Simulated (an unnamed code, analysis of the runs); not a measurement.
# Calculated records

**From contact to tunnelling in a linear Na chain**

The cell holds 12 atoms: 12 Na. Cell: a = 7.500 Å, b = 7.500 Å, c = 41.030 Å, α = 90.0°, β = 90.0°, γ = 90.0°. Vacuum lies along a and b. The structure's axis is c.

| Quantity | Value |
| --- | --- |
| method | DFT revPBE, plane waves, PAW; transmission of a junction in a chain (and 4 further levels or steps) |
| program | unnamed code and analysis of the runs above |
| settings of one run | stretch of the bond -0.2 Å, cutoff 420 eV, 1×1×3 k-mesh, smearing width 0.05 eV |
| cost | 10 runs, 3.8 min in all on 4 threads of Arm Neoverse V1, shared host (the runs of this entry) |
| notes | The program’s warnings: xc potential rough in thin density. The lead’s cell of one atom keeps the chain straight and evenly spaced; a zigzag or dimerised form may lie lower. |
| conductance, bond stretched by -0.2 Å | 0.997 G₀ |
| conductance, bond stretched by 0.3 Å | 0.991 G₀ |
| conductance, bond stretched by 0.7 Å | 0.946 G₀ |
| conductance, bond stretched by 1.2 Å | 0.827 G₀ |
| conductance, bond stretched by 1.8 Å | 0.608 G₀ |
| conductance, bond stretched by 2.5 Å | 0.328 G₀ |
| conductance, bond stretched by 3.3 Å | 0.117 G₀ |
| conductance, bond stretched by 4.2 Å | 0.0331 G₀ |
| mean slope of −ln G over the 4 widest gaps | 1.23 per Å, one decade in 1.88 Å |

The conductance falls from 0.997 G₀ to 0.0331 G₀ as the bond goes from -0.2 to 4.2 Å of stretch. The fit over the 4 widest gaps begins near contact or bends, so its slope of 1.23 per Å is a mean and no vacuum decay constant.

[Hosts, paths, dates, database ids (printed as entryN), source tags and the programs' standing remarks are cut or masked in the printed files.]
